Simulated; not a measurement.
# Zr13Mo3 (Mo on 19 % of the Zr sites, one arrangement): core-level shifts

What do XPS lines of Zr13Mo3 (Mo on 19 % of the Zr sites, one arrangement) look like, site by site?

Method: DFT, PBE, plane-wave PAW, default files, scalar-relativistic.

Most raw output is cut from this account.

**1. Set-up**

The cell holds 16 atoms: 13 Zr and 3 Mo. Its edges and angles: a = 7.458 Å, b = 7.458 Å, c = 8.100 Å, α = 64.9°, β = 115.1°, γ = 85.5°. It derives from Zr and Mo. How the cell was made: random alloy; site: Zr; solute: Mo; fraction 0.1875; sites picked by the rule 'random', which a small cell need not show; lattice typed at the start.

**2. Relaxation**

Atoms near a foreign or missing neighbour move off the ideal sites, so they are relaxed first.

Contents of input.yaml:

```yaml
crystal:
  lattice:
    - [-4.7433124929, 2.7385527446, 5.0614913495]
    - [-4.7433124929, 2.7385527446, -5.0614913495]
    - [-3.1622083286, -5.4771054892, -5.0614913495]
  atoms:
    - { symbol: Zr, position: [0.625, 0.875, 0.75] }
    - { symbol: Mo, position: [0.125, 0.375, 0.75] }
    - { symbol: Mo, position: [0.25, 0.75, 0.5] }
    - { symbol: Zr, position: [0.75, 0.25, 0.5] }
    - { symbol: Zr, position: [0.875, 0.625, 0.25] }
    - { symbol: Zr, position: [0.375, 0.125, 0.25] }
    - { symbol: Zr, position: [0.5, 0.5, 0.0] }
    - { symbol: Zr, position: [0.0, 0.0, 0.0] }
    - { symbol: Zr, position: [0.8333333333, 0.8333333333, 0.5] }
    - { symbol: Zr, position: [0.3333333333, 0.3333333333, 0.5] }
    - { symbol: Zr, position: [0.4583333333, 0.7083333333, 0.25] }
    - { symbol: Zr, position: [0.9583333333, 0.2083333333, 0.25] }
    - { symbol: Zr, position: [0.0833333333, 0.5833333333, 0.0] }
    - { symbol: Zr, position: [0.5833333333, 0.0833333333, 0.0] }
    - { symbol: Zr, position: [0.7083333333, 0.4583333333, 0.75] }
    - { symbol: Mo, position: [0.2083333333, 0.9583333333, 0.75] }
kpoints:
  mp_grid: { grid: [4, 4, 4] }
scf:
  occupations: { method: fermi_dirac, width: 0.08 }
  n_extra_bands: 16
hamiltonian:
  xc: pbe
  pseudopotentials: { kind: paw }
output:
  forces: true
relax:
  f_tol: 0.04
  max_steps: 35
```

Command:

```bash
$ dft run input.yaml --threads 4 --pin off --max-ram 14336MiB --backend cpu --events-out ev --progress --plain --runs-dir out
```

Run time: 6.9 min. Hardware: 4 threads of Arm Neoverse V1, shared host; peak memory 1.8 GiB.

Step by step:

```
step  energy less that of the first step (eV)  largest force component (eV/Å)
   1                                   0.0000                          0.8688
   2                                  -0.6844                          0.3383
   3                                  -0.8818                          0.4527
   4                                  -1.1110                          0.3855
   5                                  -1.2371                          0.5513
   6                                  -1.4389                          0.4015
   7                                  -1.6577                          0.2838
   8                                  -1.8502                          0.2641
   9                                  -1.9332                          0.2114
  10                                  -1.9479                          0.2075
  11                                  -1.9650                          0.0633
  12                                  -1.9679                          0.0367
```

The atoms that moved most (Å):

```
atom      dx      dy      dz  length
 Zr7   0.501   0.367  -0.061   0.624
 Zr6   0.397   0.395   0.037   0.561
 Zr9  -0.446  -0.240   0.220   0.552
Zr10  -0.412  -0.195  -0.310   0.551
Zr12  -0.434  -0.313   0.086   0.542
 Zr1   0.464   0.223  -0.162   0.540
 Mo2   0.480   0.139   0.155   0.523
Zr15  -0.392  -0.158   0.156   0.451
```

Numbers from this step:

```yaml
free_energy: -69256.5751 eV
energy_at_zero_smearing: -69256.3465 eV
smearing_term_ts: 0.4571 eV
fermi_energy: 14.59 eV
symmetry_operations: 1
```

The relaxation ends 123 meV an atom lower, with a largest force component of 0.037 eV/Å.

**3. Valence states**

The base run gives the projected DOS, from which the spectra are built.

Contents of input.yaml:

```yaml
crystal:
  lattice:
    - [-4.7433124929, 2.7385527446, 5.0614913495]
    - [-4.7433124929, 2.7385527446, -5.0614913495]
    - [-3.1622083286, -5.4771054892, -5.0614913495]
  atoms:
    - { symbol: Zr, position: [0.5488942045, 0.8980670895, 0.6827640233] }
    - { symbol: Mo, position: [0.0802322688, 0.3566014942, 0.6930635051] }
    - { symbol: Mo, position: [0.2017397053, 0.7766285167, 0.4356051369] }
    - { symbol: Zr, position: [0.7079482778, 0.2558312113, 0.4554508563] }
    - { symbol: Zr, position: [0.8456498404, 0.6272954305, 0.2201668112] }
    - { symbol: Zr, position: [0.3225681722, 0.1506987837, 0.1645293075] }
    - { symbol: Zr, position: [0.4261770247, 0.528169775, -0.0899020846] }
    - { symbol: Zr, position: [-0.0284764356, -0.0102551064, -0.0416719315] }
    - { symbol: Zr, position: [0.9134669328, 0.8017812243, 0.5681291918] }
    - { symbol: Zr, position: [0.3560230836, 0.3579297261, 0.5592569304] }
    - { symbol: Zr, position: [0.4914598586, 0.7108503848, 0.3017742756] }
    - { symbol: Zr, position: [1.0253973776, 0.1812881017, 0.3271055116] }
    - { symbol: Zr, position: [0.1324544819, 0.5605813848, 0.0672114239] }
    - { symbol: Zr, position: [0.6236856025, 0.0682194539, 0.0459951409] }
    - { symbol: Zr, position: [0.7738180352, 0.4404339801, 0.8026325402] }
    - { symbol: Mo, position: [0.2456282361, 0.9625452162, 0.8078893614] }
kpoints:
  mp_grid: { grid: [4, 4, 4] }
scf:
  occupations: { method: fermi_dirac, width: 0.08 }
  n_extra_bands: 18
hamiltonian:
  xc: pbe
  pseudopotentials: { kind: paw }
output:
  forces: true
  stress: true
  dos:
    projected: true
    de: 0.05
    e_range: [-30, 12]
    method: { smearing: { sigma: 0.1, scheme: gaussian } }
```

Elapsed: 57 s, on 4 threads; peak memory 1.8 GiB; 3.8 min of CPU time.

Numbers from this step:

* smearing term TS: 0.4570 eV
* pressure: -1.759 GPa
* zero of energy: Fermi level
* share of occupied states in no projected shell: 0.0066 of the occupied states in the window
* DOS at the Fermi level: 21.19 states/eV/cell

The DOS has structure finer than the step of the table below, so its rows give means over 1 eV, whole bins alone (the curve runs from -28.9 to 1.43 eV). Peaks (eV: height): total -26.4: 98.6, -1.5: 25.5; Zr 4d -0.2: 17.1; Mo 4d -2.4: 5.47, -1.5: 8.08; Zr 5s -4.4: 2.15, -3.6: 3.01, -2.7: 4.06, 0.3: 1.56; Zr 5p* 0.4: 1.23, 1.2: 0.935.

* holds the states left over by the projection beside any projected weight of its own, shared among the starred shells. Table of DOS by E, zero at the Fermi level; means over each step; 7 of 8 lines; values in states/eV/cell:

```
E (eV)   total   Zr 4d    Mo 4d   Zr 5s  Zr 5p*    Mo 5s   Mo 5p*
   -28       0       0        0       0       0        0        0
   -27    33.2   0.369   0.0804   0.296       0   0.0842   0.0171
   -26    44.8   0.255   0.0676   0.110       0   0.0292   0.0176
   -25       0       0        0       0       0        0        0
   -24       0       0        0       0       0        0        0
   -23       0       0        0       0       0        0        0
   -22       0       0        0       0       0        0        0
   -21       0       0        0       0       0        0        0
   -20       0       0        0       0       0        0        0
   -19       0       0        0       0       0        0        0
   -18       0       0        0       0       0        0        0
   -17       0       0        0       0       0        0        0
   -16       0       0        0       0       0        0        0
   -15       0       0        0       0       0        0        0
   -14       0       0        0       0       0        0        0
   -13       0       0        0       0       0        0        0
   -12       0       0        0       0       0        0        0
   -11       0       0        0       0       0        0        0
   -10       0       0        0       0       0        0        0
    -9       0       0        0       0       0        0        0
    -8       0       0        0       0       0        0        0
    -7       0       0        0       0       0        0        0
    -6  0.0204  1.8e-5        0  0.0168  1.4e-5  0.00363   2.3e-6
    -5    1.07  0.0132  0.00316   0.833  0.0177    0.200  0.00225
    -4    2.68   0.217   0.0571    1.85  0.0772    0.467   0.0116
    -3    12.8    5.51     2.89    3.39   0.212    0.769   0.0359
    -2    19.7    11.6     5.24    2.07   0.347    0.378   0.0675
    -1    22.7    15.0     6.02   0.746   0.596    0.134    0.119
     0    22.0    16.1     3.15    1.29    1.01    0.262    0.210
```

Simulated valence spectra by photon energy, shown to 13 eV, since a deeper line would dwarf them at some energies; the 100 % can be that line's tail at the edge; this run's widths, added to any smearing of the DOS itself: Gaussian 0.2 eV, Lorentzian 0.05 eV plus 0.08 an eV of depth. Table of intensity by binding energy, zero at the Fermi level; values in % of the maximum within 13 eV:

```
binding energy (eV)  21.2 eV  60 eV  1486.7 eV  5414.7 eV
               -1.0     1.31   1.51       1.90       3.31
               -0.5     2.67   2.72       3.23       4.73
                0.0     50.3   41.3       47.4       49.6
                0.5     96.4   85.8       92.5       93.1
                1.0     94.5   90.0       92.7       91.9
                1.5     96.2   96.8       96.7       97.8
                2.0     73.3   72.9       75.4       88.5
                2.5     65.5   69.6       71.1       94.4
                3.0     38.7   43.0       45.1       72.2
                3.5     9.13   12.0       14.3       36.9
                4.0     3.36   5.38       7.11       22.7
                4.5     1.72   3.62       5.18       19.2
                5.0    0.988   2.27       3.38       12.2
                5.5    0.655   1.49       2.31       7.50
                6.0    0.475   1.07       1.75       5.01
                6.5    0.366  0.930       1.60       4.49
                7.0    0.292  0.859       1.54       4.38
                7.5    0.239  0.822       1.53       4.40
                8.0    0.200  0.806       1.55       4.51
                8.5    0.169  0.805       1.59       4.66
                9.0    0.145  0.814       1.64       4.85
                9.5    0.126  0.831       1.70       5.08
               10.0    0.111  0.857       1.78       5.35
               10.5   0.0981  0.890       1.87       5.65
               11.0   0.0874  0.929       1.97       5.98
               11.5        -  0.976       2.09       6.36
               12.0        -   1.03       2.22       6.78
               12.5        -   1.09       2.37       7.25
```

Maxima picked by a test of local sharpness, so broad peaks and shoulders can be missing; peaks within 0.45 eV of a curve's cut are left out. Valence peaks, by row:

```
photon energy (eV)  binding energy (eV)  height (% of the maximum within 13 eV)  main shell  its share (%)
              21.2                 1.35                                     100       Zr 4d          70.02
              21.2                 0.65                                   97.65       Zr 4d          76.77
                60                26.45                                   159.1       Zr 4p          99.38
                60                  2.2                                   73.52       Mo 4d          54.12
                60                  1.4                                     100       Mo 4d          57.14
                60                  0.7                                   88.91       Zr 4d          49.67
              1487                26.45                                     356       Zr 4p          99.67
              1487                 2.15                                   75.73       Zr 4d          55.62
              1487                  1.4                                     100       Zr 4d          56.76
              1487                 0.65                                   94.23       Zr 4d          64.86
              5415                26.45                                    1108       Zr 4p          99.81
              5415                 2.45                                   94.54       Zr 4d          34.23
              5415                  1.4                                     100       Zr 4d           48.7
              5415                  0.6                                      94       Zr 4d          56.07
```

Shapes are the site's partial DOS without matrix elements, which overweights lines from ligand s bands. The intensity by emission energy less the core level's binding energy, zero at the Fermi level; read off at these points; values in % of the unpolarised maximum:

```
emission energy less the core level's binding energy (eV)  Zr L-beta2  Mo L-beta2
                                                    -28.0       0.893       0.638
                                                    -27.0        1.25       0.847
                                                    -26.0        1.23       0.851
                                                    -25.0       0.890       0.672
                                                    -24.0       0.630       0.529
                                                    -23.0       0.499       0.461
                                                    -22.0       0.441       0.438
                                                    -21.0       0.421       0.442
                                                    -20.0       0.425       0.463
                                                    -19.0       0.445       0.499
                                                    -18.0       0.479       0.548
                                                    -17.0       0.526       0.611
                                                    -16.0       0.588       0.690
                                                    -15.0       0.668       0.791
                                                    -14.0       0.770       0.919
                                                    -13.0       0.903        1.08
                                                    -12.0        1.08        1.30
                                                    -11.0        1.31        1.59
                                                    -10.0        1.64        2.00
                                                     -9.0        2.11        2.59
                                                     -8.0        2.83        3.48
                                                     -7.0        4.00        4.95
                                                     -6.0        6.12        7.62
                                                     -5.0        10.6        13.2
                                                     -4.0        22.3        27.4
                                                     -3.0        52.2        61.4
                                                     -2.0        86.1        93.6
                                                     -1.5        96.6        99.9
                                                     -1.0        99.8        95.2
                                                      0.0        68.0        56.5
                                                      1.0        24.8        23.2
```

Window up to 1.4 eV. Shell moments, by row:

```
element  shell  occupied states an atom  centre of occupied part (eV)  rms width of occupied part (eV)  centre up to the window's top (eV)  rms width up to the window's top (eV)
     Zr     5s                   0.7604                        -3.794                            4.874                              -3.183                                  4.777
     Zr     4p                    5.897                        -26.46                           0.2999                              -26.46                                 0.2999
     Zr    5p*                   0.1297                          -1.4                            1.116                             -0.4177                                  1.359
     Zr     4d                    3.159                        -1.774                            3.204                             -0.9796                                  2.885
     Mo     5s                    0.721                        -4.212                            5.403                              -3.499                                   5.28
     Mo    5p*                   0.1203                        -3.733                            7.492                              -1.636                                  5.889
     Mo     4d                      5.4                        -1.816                             2.52                              -1.391                                  2.493
```

The spectra weight each projected shell by its atomic cross section (Dirac–Hartree–Slater) and angular factor, for linear light with the analyser at 54.7° from the polarisation. Broadening, on top of any smearing of the DOS itself: a Gaussian of 0.2 eV and a Lorentzian of 0.05 eV plus 0.08 times the binding energy (full widths), Fermi edge at 77 K. Curves are cut 10 eV under the photon energy, above any shell that the free atom's threshold puts out of reach, or at the lower edge of the window: 11.2 eV at 21.2 eV, 28.9 eV at 60 eV, 28.9 eV at 1486.7 eV and 28.9 eV at 5414.7 eV. A star in tables and legends marks shells that hold the states left over by the projection (0.7 % of the filled ones), a stand-in for orbitals that the files don't project on. Dipole terms alone, which is rough above 3 keV; no background, satellites or final-state effects.

(Part 1 of 2 ends here.)

[Logs are printed without paths, hosts, clocks, repeated set-up lines and the standing remarks that a program may print on its own settings, such as how far it seeks lower states.]

[Hosts, paths, dates, database ids (printed as entryN), source tags and the programs' standing remarks are cut or masked in the printed files.]

[Maps of the electrostatic potential energy from the program leave out the sawtooth potential of an applied field or a dipole correction, so their vacuum need not be flat; work functions include it.]
